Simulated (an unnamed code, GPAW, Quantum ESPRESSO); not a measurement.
# CsRb (Rb on 50 % of the Cs sites, one arrangement): unfolded bands, part 2 of 3

Aim: the bands of CsRb (Rb on 50 % of the Cs sites, one arrangement) unfolded onto the small cell's zone, to see what the second element does to them.

unnamed code, Quantum ESPRESSO 7.5 and GPAW 26.7.0; DFT, LDA, plane-wave PAW, default files, scalar-relativistic.

So far: The starting structure; Relaxing the atoms.

The structure was built from a prototype and need not be the compound's stable phase.

## Step 3: Effective bands

The supercell folds the bands of 8 small cells together. Projecting each state on the small cell's wave vectors undoes that and gives the initial-state part of what angle-resolved photoemission maps, without matrix elements.

The input, input.yaml:

```yaml
crystal:
  lattice:
    - [-7.3992514539, 2.4664171513, -9.0423678926]
    - [2.4664171513, -7.3992514539, -9.0423678926]
    - [-7.3992514539, -7.3992514539, 9.0423678926]
  atoms:
    - { symbol: Rb, position: [0.397068005, 0.3318682556, 0.7544841666] }
    - { symbol: Rb, position: [0.7539175819, 0.2690308522, 0.0160625241] }
    - { symbol: Cs, position: [-0.0015056904, 0.5097003448, 0.5189185947] }
    - { symbol: Cs, position: [0.2503322425, 0.7131531722, -0.0519587516] }
    - { symbol: Rb, position: [0.4951442117, 0.0065347507, 0.5129350938] }
    - { symbol: Rb, position: [0.8498876746, 0.9067052163, 0.76649266] }
    - { symbol: Cs, position: [0.1340486024, 0.0956307301, 0.2363596504] }
    - { symbol: Cs, position: [0.6199817335, 0.6695363129, 0.2449061802] }
    - { symbol: Cs, position: [0.3476568666, 0.6617732392, 0.5097751049] }
    - { symbol: Cs, position: [0.7385827957, 0.509403336, 0.7687520201] }
    - { symbol: Rb, position: [0.0041070886, 0.7158660128, 0.2016747123] }
    - { symbol: Rb, position: [0.2535258341, 0.0133266024, 0.772181297] }
    - { symbol: Cs, position: [0.5044519665, 0.2669683474, 0.2619589705] }
    - { symbol: Cs, position: [0.8995546269, 0.0636564031, 0.4931962618] }
    - { symbol: Rb, position: [0.1280899008, 0.3551197417, -0.0062086818] }
    - { symbol: Rb, position: [0.6251565596, 0.9117266826, 0.000470197] }
kpoints:
  mp_grid: { grid: [4, 4, 4] }
scf:
  occupations: { method: fermi_dirac, width: 0.05 }
  n_extra_bands: 82
hamiltonian:
  xc: lda
  pseudopotentials: { kind: paw }
output:
  forces: true
  stress: true
  dos:
    projected: true
    de: 0.05
    e_range: [-30, 12]
    method: { smearing: { sigma: 0.1, scheme: gaussian } }
  eigenstates:
    kpoints:
      - [0.0, 0.0, 0.0]
      - [-0.04166667, -0.04166667, -0.125]
      - [-0.08333333, -0.08333333, -0.25]
      - [-0.125, -0.125, -0.375]
      - [-0.16666667, -0.16666667, -0.5]
      - [-0.20833333, -0.20833333, 0.375]
      # [... 32 more points ...]
      - [-0.107425, -0.297525, -0.107425]
      - [-0.1942, -0.2686, -0.1942]
    e_range: [-9.0, 4.0]
    unfold: { supercell_matrix: [[0, -2, -1], [-2, 0, -1], [-1, -1, -3]] }
```

On the command line:

```bash
$ dft run input.yaml --threads 4 --pin off --max-ram 14336MiB --backend cpu --events-out ev --progress --plain --runs-dir out
```

Numbers of over 12 decimals in the logs are rounded to 6 here.

The program printed:

```text
[...]
Crystal: 16 atoms, lattice volume = 1760.213 Å³
Basis set: ecut = 420 eV, 34341 PW (Γ)
Bands: 154, of which v1, the nominal top of the filled ones, is band 72 counted from 1 (71 counted from 0)
Symmetry: 1 space group operations
[...]
k-points: 36 of 64 (time reversal used)
[...]
SCF iter   1: F=—  HF=-69403.882121 eV  |F-HF|=—  |Δ(HF+E_count)|=         —  Δρ=2.34e-3  dr2=1.38e-1  ethr=1.77e-3  ⟨swp⟩=8.0  Hψ=32469  notcnv=0  defer=1350
[...]
SCF iter   9: F=-69403.853819 eV  HF=-69403.853819 eV  |F-HF|=2.59e-8  |Δ(HF+E_count)|=   5.25e-8  Δρ=8.04e-7  dr2=5.41e-8  ethr=6.94e-11  ⟨swp⟩=18.4  Hψ=40808  notcnv=0
SCF 1 converged in 9 iterations: F = -69403.853819 eV  dr2 = 5.41e-8
[...]
NSCF: frozen V_eff on 40 k-points
SCF converged after 9 iterations
Free energy (F): -69403.853819 eV
[...]
Internal energy: -69403.730422 eV  (E = F + TS)
E sigma→0 (E₀):  -69403.792121 eV
Entropy (-TS):   -0.123398 eV (-7.712 meV/atom)
Fermi energy:    1.618036 eV
[...]
--- Forces (eV/Å), atoms counted from 1 ---
  atom   1  Rb    -0.00362942     0.00488919    -0.00388822
  atom   2  Rb    -0.00605821    -0.01594962     0.00110243
  atom   3  Cs     0.00613993     0.01254391     0.00585692
  atom   4  Cs    -0.00527384    -0.00440031     0.00134504
  atom   5  Rb     0.00083379     0.00221540    -0.00224791
  atom   6  Rb    -0.00559186    -0.00509802    -0.00333399
  atom   7  Cs    -0.00433251     0.01014489    -0.00474295
  atom   8  Cs     0.00399487    -0.00397070     0.00619874
  atom   9  Cs     0.00099006     0.00954037     0.00309603
  atom  10  Cs     0.00428722     0.00085483    -0.00616008
  atom  11  Rb     0.00040941    -0.00353687     0.00331900
  atom  12  Rb     0.00641320     0.00831115     0.00146017
  atom  13  Cs    -0.00510058    -0.01676873    -0.00049718
  atom  14  Cs     0.00922257     0.00353104    -0.00496485
  atom  15  Rb    -0.00521451     0.00857056    -0.00331866
  atom  16  Rb     0.00290875    -0.01087614     0.00677725
  max |Σ_I F_I| component: 1.74e-6 eV/Å
--- Stress (GPa, compression-positive) ---
       -0.351086       0.003443      -0.014507
        0.003443      -0.270060      -0.009619
       -0.014507      -0.009619      -0.394871
  P = ⅓ Tr σ = -0.3387 GPa (-3.387 kbar)
--- Band table (eV; the first three rows and the last of 36) ---
  k-point 0: bands = [... 68 lower, 1.2387, 1.3084, 1.3398, 1.5813, 1.6468, 1.7455, 1.7507, 1.8066, ... 78 higher]
  k-point 1: bands = [... 68 lower, 1.3388, 1.3686, 1.4357, 1.5105, 1.5576, 1.6307, 1.7153, 1.9832, ... 78 higher]
  k-point 2: bands = [... 68 lower, 1.3051, 1.3218, 1.4360, 1.5527, 1.6216, 1.6645, 1.8943, 1.9729, ... 78 higher]
  k-point 35: bands = [... 68 lower, 0.9795, 1.0065, 1.1179, 1.1487, 1.8582, 1.8985, 2.2057, 2.2384, ... 78 higher]
```

Wall time 21 min (4 threads of Arm Neoverse V2, shared host); peak memory 12 GiB.

This step gave:

| Quantity | Value |
| --- | --- |
| pressure | -0.3387 GPa |
| zero of energy | Fermi level |
| share of occupied states in no projected shell | 0.0041 of the occupied states in the window |
| DOS at the Fermi level | 14.82 states/eV/cell |

A(k,E), total over k along the path and E. Zero: Fermi level.

Ten even steps from '0' (0.01 eV⁻¹) to '9' (3.39 eV⁻¹), each cell a mean:
```
677886544444567666666666554555
456666777778887666655455566666
777888999999975545667766667655
555688799986554445655556777765
222358988898765567532234334445
344543356567776664343321111135
333112311111245532333310001146
111122100000011232111131113542
001220000000000002210014554200
332100000000000000123332110000
000000000000000000000000000000
000000000000000000000000000000
000000000000000000000000000000
000000000000000000000000000000
000000000000000000000000000000
000000000000000000000000000000
000000000000000000000000000000
000000000000000000000000000000
000000000000000000000000000000
000000000000000000000000000000
000000000000000000000000000000
000000000000000000000000000000
```
Columns: k along the path (Å⁻¹) from 0 to 3.31 (not evenly spaced); rows upwards: E (eV) from -8.7 to 3.7.

Peaks of A(k,E) at the labelled points: for each region the eleven nearest the zero at most, each over 6 % of that point's highest, and the highest may be left out; weight and spread sum the levels within three half widths or 0.3 eV, so near peaks share levels. Peaks of the spectral function:

| point | weight on | E (eV) | A (1/eV) | weight near the peak | rms spread of levels (eV) |
| --- | --- | --- | --- | --- | --- |
| Γ | total | -1.76 | 1.546 | 0.938 | 0 |
| Γ | total | -0.02 | 1.611 | 1.082 | 0.152 |
| Γ | total | 0.66 | 1.741 | 1.12 | 0.18 |
| Γ | total | 2.3 | 2.682 | 2.932 | 0.275 |
| X | total | 0.88 | 3.607 | 3.191 | 0.242 |
| X | total | 1.46 | 3.194 | 3.984 | 0.387 |
| X | total | 2.08 | 4.514 | 4.226 | 0.272 |
| X | total | 2.98 | 2.551 | 2.44 | 0.275 |
| P | total | 0.88 | 3.702 | 3.524 | 0.249 |
| P | total | 1.38 | 3.26 | 4.223 | 0.346 |
| P | total | 2.1 | 4.481 | 3.839 | 0.231 |
| P | total | 2.98 | 2.565 | 2.47 | 0.285 |
| N | total | -0.08 | 1.671 | 1.934 | 0.279 |
| N | total | 0.5 | 2.657 | 2.373 | 0.245 |
| N | total | 1.18 | 2.246 | 2.129 | 0.325 |
| N | total | 2.7 | 2.359 | 2.521 | 0.3 |
| N | total | 3.52 | 2.478 | 2.669 | 0.294 |
| M | total | -1.18 | 2.924 | 1.887 | 0.108 |
| M | total | 1.6 | 2.821 | 2.616 | 0.248 |
| M | total | 2.3 | 2.559 | 2.553 | 0.301 |
| M | total | 3.24 | 2.585 | 2.667 | 0.284 |
| S | total | 0.26 | 2.472 | 2.83 | 0.245 |
| S | total | 0.44 | 2.451 | 2.865 | 0.258 |
| S | total | 1.36 | 2.252 | 1.95 | 0.224 |
| S | total | 2.74 | 2.467 | 2.63 | 0.304 |

The DOS has structure finer than the step of the table below, so its rows give means over 1 eV, whole bins alone (the curve runs from -30.0 to 4.12 eV). Peaks (eV: height): total -29.0: 79.9, -24.0: 82.0, -13.1: 206, -10.7: 227; Cs 5p -10.7: 226; Rb 4p -13.1: 205; Rb 5s -0.3: 7.58, 0.2: 6.70; Cs 6s -0.1: 7.85.

* holds the states left over by the projection beside any projected weight of its own, shared among the starred shells. Table of DOS by E, zero at the Fermi level; means over each step; 7 of 9 lines; values in states/eV/cell:

| E (eV) | total | Cs 5p | Rb 4p | Rb 5s | Cs 6s | Cs 6p* | Rb 5p* |
| --- | --- | --- | --- | --- | --- | --- | --- |
| -29 | 16.0 | 0 | 0 | 0.0430 | 0.0339 | 0 | 0 |
| -28 | 0 | 0 | 0 | 0 | 0 | 0 | 0 |
| -27 | 0 | 0 | 0 | 0 | 0 | 0 | 0 |
| -26 | 0 | 0 | 0 | 0 | 0 | 0 | 0 |
| -25 | 0 | 0 | 0 | 0 | 0 | 0 | 0 |
| -24 | 16.0 | 0 | 0 | 0.0481 | 0.0303 | 0 | 0 |
| -23 | 0 | 0 | 0 | 0 | 0 | 0 | 0 |
| -22 | 0 | 0 | 0 | 0 | 0 | 0 | 0 |
| -21 | 0 | 0 | 0 | 0 | 0 | 0 | 0 |
| -20 | 0 | 0 | 0 | 0 | 0 | 0 | 0 |
| -19 | 0 | 0 | 0 | 0 | 0 | 0 | 0 |
| -18 | 0 | 0 | 0 | 0 | 0 | 0 | 0 |
| -17 | 0 | 0 | 0 | 0 | 0 | 0 | 0 |
| -16 | 0 | 0 | 0 | 0 | 0 | 0 | 0 |
| -15 | 0 | 0 | 0 | 0 | 0 | 0 | 0 |
| -14 | 0 | 0 | 0 | 0 | 0 | 0 | 0 |
| -13 | 48.0 | 0.00761 | 47.9 | 0.0662 | 0.0712 | 0 | 0 |
| -12 | 0 | 0 | 0 | 0 | 0 | 0 | 0 |
| -11 | 46.6 | 46.4 | 0 | 0.105 | 0.0822 | 0.00223 | 0.0109 |
| -10 | 1.45 | 1.44 | 0 | 0.00263 | 0.00205 | 5.6e-5 | 3.1e-4 |
| -9 | 0 | 0 | 0 | 0 | 0 | 0 | 0 |
| -8 | 0 | 0 | 0 | 0 | 0 | 0 | 0 |
| -7 | 0 | 0 | 0 | 0 | 0 | 0 | 0 |
| -6 | 0 | 0 | 0 | 0 | 0 | 0 | 0 |
| -5 | 0 | 0 | 0 | 0 | 0 | 0 | 0 |
| -4 | 0 | 0 | 0 | 0 | 0 | 0 | 0 |
| -3 | 0 | 0 | 0 | 0 | 0 | 0 | 0 |
| -2 | 0.753 | 0 | 0 | 0.426 | 0.319 | 0.00475 | 0.00351 |
| -1 | 7.93 | 0 | 0 | 4.22 | 3.49 | 0.119 | 0.0992 |
| 0 | 15.7 | 0 | 0 | 6.31 | 6.89 | 1.27 | 1.25 |
| 1 | 32.5 | 0 | 0 | 2.96 | 3.11 | 13.2 | 13.2 |
| 2 | 38.9 | 0 | 0 | 0.694 | 0.895 | 18.7 | 18.7 |
| 3 | 44.9 | 0 | 0 | 0.310 | 0.350 | 22.1 | 22.1 |

This run's widths, added to any smearing of the DOS itself: Gaussian 0.1 eV, Lorentzian 0.1 eV plus 0.08 an eV of depth. Table of intensity by binding energy, zero at the Fermi level; values in % of the maximum within 13 eV:

| binding energy (eV) | 21.2 eV | 40.8 eV | 60 eV | 1486.7 eV | 8047.8 eV |
| --- | --- | --- | --- | --- | --- |
| -1 | 0.174 | 0.343 | 0.362 | 0.410 | 0.388 |
| 0 | 0.313 | 1.06 | 1.93 | 1.92 | 2.57 |
| 1 | 0.347 | 1.15 | 2.08 | 2.05 | 2.71 |
| 2 | 0.318 | 0.607 | 0.665 | 0.729 | 0.712 |
| 3 | 0.398 | 0.701 | 0.700 | 0.780 | 0.705 |
| 4 | 0.525 | 0.888 | 0.875 | 0.967 | 0.865 |
| 5 | 0.724 | 1.17 | 1.15 | 1.26 | 1.12 |
| 6 | 1.06 | 1.63 | 1.60 | 1.73 | 1.55 |
| 7 | 1.70 | 2.45 | 2.40 | 2.56 | 2.31 |
| 8 | 3.16 | 4.17 | 4.11 | 4.29 | 3.96 |
| 9 | 7.69 | 8.98 | 8.99 | 9.13 | 8.74 |
| 10 | 34.1 | 34.5 | 35.4 | 34.8 | 35.1 |
| 11 | 73.3 | 74.1 | 75.9 | 74.5 | 75.2 |
| 12 | - | 35.0 | 30.9 | 35.2 | 25.5 |
| 13 | - | 101 | 81.7 | 101 | 58.7 |
| 14 | - | 28.5 | 23.4 | 28.7 | 17.3 |
| 15 | - | 9.06 | 7.69 | 9.34 | 6.14 |
| 16 | - | 4.41 | 3.91 | 4.76 | 3.45 |
| 17 | - | 2.64 | 2.49 | 3.08 | 2.50 |
| 18 | - | 1.79 | 1.84 | 2.37 | 2.18 |
| 19 | - | 1.32 | 1.56 | 2.11 | 2.23 |
| 20 | - | 1.07 | 1.52 | 2.20 | 2.67 |
| 21 | - | 0.958 | 1.78 | 2.76 | 3.77 |
| 22 | - | 1.04 | 2.65 | 4.40 | 6.60 |
| 23 | - | 1.58 | 5.45 | 9.45 | 15.0 |
| 24 | - | 2.46 | 9.66 | 17.0 | 27.6 |
| 25 | - | 1.45 | 5.51 | 9.60 | 15.2 |
| 26 | - | 0.905 | 3.51 | 5.99 | 8.87 |
| 27 | - | 0.876 | 4.01 | 6.79 | 9.49 |
| 28 | - | 1.29 | 7.18 | 12.2 | 16.6 |
| 29 | - | 1.80 | 10.9 | 18.6 | 25.1 |

Maxima picked by a test of local sharpness, so broad peaks and shoulders can be missing; peaks within 0.45 eV of a curve's cut are left out. Valence peaks, by row:

| photon energy (eV) | binding energy (eV) | height (% of the maximum within 13 eV) | main shell | its share (%) |
| --- | --- | --- | --- | --- |
| 21.2 | 10.7 | 100 | Cs 5p | 100 |
| 40.8 | 13.05 | 101.5 | Rb 4p | 96.28 |
| 40.8 | 10.7 | 96.66 | Cs 5p | 94.1 |
| 60 | 28.95 | 10.96 | Rb 4s | 95.23 |
| 60 | 24 | 9.681 | Cs 5s | 90.3 |
| 60 | 13.05 | 82.24 | Rb 4p | 95.05 |
| 60 | 10.7 | 100 | Cs 5p | 95.34 |
| 1487 | 28.95 | 18.63 | Rb 4s | 95.6 |
| 1487 | 24 | 17.06 | Cs 5s | 91.77 |
| 1487 | 13.05 | 101.5 | Rb 4p | 96.05 |
| 1487 | 10.7 | 97.23 | Cs 5p | 93.98 |
| 8048 | 28.95 | 25.2 | Rb 4s | 95.32 |
| 8048 | 24 | 27.65 | Cs 5s | 94.05 |
| 8048 | 13 | 59.11 | Rb 4p | 92.35 |
| 8048 | 10.7 | 100 | Cs 5p | 96.53 |
| 8048 | 0.25 | 4.375 | Cs 6s | 44.5 |

The spectra weight each projected shell by its atomic cross section (Dirac–Hartree–Slater) and angular factor, for unpolarised light with the analyser at 45° from the beam. Broadening, on top of any smearing of the DOS itself: a Gaussian of 0.1 eV and a Lorentzian of 0.1 eV plus 0.08 times the binding energy (full widths), Fermi edge at 300 K. Curves are cut 10 eV under the photon energy, above any shell that the free atom's threshold puts out of reach, or at the lower edge of the window: 11.2 eV at 21.2 eV, 30 eV at 40.8 eV, 30 eV at 60 eV, 30 eV at 1486.7 eV and 30 eV at 8047.8 eV. A star in tables and legends marks shells that hold the states left over by the projection (0.4 % of the filled ones), a stand-in for orbitals that the files don't project on. Dipole terms alone, which is rough above 3 keV; no background, satellites or final-state effects.

How the area divides among the shells (%):

| shell | 21.2 eV | 40.8 eV | 60 eV | 1486.7 eV | 8047.8 eV |
| --- | --- | --- | --- | --- | --- |
| Rb 4s | 0.0 | 1.3 | 8.3 | 11.8 | 16.7 |
| Rb 4p | 0.0 | 53.9 | 40.9 | 42.4 | 25.0 |
| Cs 5s | 0.0 | 1.8 | 7.6 | 11.3 | 19.7 |
| Cs 5p | 99.9 | 42.5 | 42.2 | 33.7 | 37.3 |

Cross sections used, in Mb an electron:

| shell | 21.2 eV | 40.8 eV | 60 eV | 1486.7 eV | 8047.8 eV |
| --- | --- | --- | --- | --- | --- |
| Rb 4s | - | 0.043 | 0.10 | 0.0017 | 5.6e-5 |
| Rb 4p | - | 0.44 | 0.098 | 0.0014 | 1.8e-5 |
| Cs 5s | - | 0.043 | 0.069 | 0.0013 | 5.1e-5 |
| Cs 5p | 4.1 | 0.33 | 0.10 | 0.0011 | 2.8e-5 |

The largest force component on a free atom is 0.017 eV/Å, so the atoms are at rest for these settings too. At the Fermi level the DOS is 14.82 states/eV a cell, and on the broadened curves Cs 6s holds 50 % of the total there.

## Step 4: With spin–orbit coupling

This step: DFT, LDA, plane-wave PAW, default files, with spin-orbit coupling (unnamed code).

Spin–orbit coupling splits and shifts levels of heavy atoms, so the bands are solved again with spinors.

Changes to input.yaml since step 3:

```diff
@@ -26,6 +26,6 @@
   occupations: { method: fermi_dirac, width: 0.05 }
-  n_extra_bands: 82
+  n_extra_bands: 164
 hamiltonian:
   xc: lda
-  pseudopotentials: { kind: paw }
+  pseudopotentials: { kind: paw_fr }
 output:
@@ -33,7 +33,2 @@
   stress: true
-  dos:
-    projected: true
-    de: 0.05
-    e_range: [-30, 12]
-    method: { smearing: { sigma: 0.1, scheme: gaussian } }
   eigenstates:
@@ -51 +46,4 @@
     unfold: { supercell_matrix: [[0, -2, -1], [-2, 0, -1], [-1, -1, -3]] }
+magnetization:
+  noncollinear: true
+  spin_orbit: true
```

The program printed:

```text
scf.n_extra_bands = 164 over 144 filled bands (N_el = 144.0): the run solves 308 bands
Engine: dft, aarch64-unknown-linux-gnu
Pseudopotentials: kind: paw_fr
Pseudopotential: Rb, paw_fr, valence charge 9, recommended cutoff 420 eV (normal), Rb.paw#standard-fr
Pseudopotential: Cs, paw_fr, valence charge 9, recommended cutoff 420 eV (normal), Cs.paw#standard-fr
Functional definition: SPW92
  exchange = slater_x
  correlation = pw_c
non-collinear run that drives no moment, with spin-orbit: no starting moment large enough to seed its density (crystal.atoms[].spin), no starting occupations that ask for one, no magnetisation constraint and no magnetic field, so the semilocal B_xc is pinned to zero
name one with --spill-dir DIR, on a local disk that has 3.48 GiB free on top of a fifth of its size, which is kept free (a 1 TiB disk: 208.28 GiB free)
with nothing else changed it takes a maximum of at least 15.23 GiB, with nothing to spare, and 16.76 GiB leaves up to a tenth: --max-ram 16.76GiB where that set the maximum, else more of the term that did, and with no share typed, where 16.76 GiB is over 0.88 of the host's memory or its container's limit, a share of 0.88 or more that holds the maximum too (--max-ram-frac F), where one does; The budget is ten eleventh [...]
```

The job ended after 0.5 s (4 threads; peak memory 0.36 GiB).

The run ended with an error.

[end of part 2 of 3]

[Logs are printed without paths, hosts, clocks, repeated set-up lines and the standing remarks that a program may print on its own settings, such as how far it seeks lower states.]

[Hosts, paths, dates, database ids (printed as entryN), source tags and the programs' standing remarks are cut or masked in the printed files.]

[Maps of the electrostatic potential energy from the unnamed code leave out the sawtooth potential of an applied field or a dipole correction, so their vacuum need not be flat; work functions include it.]
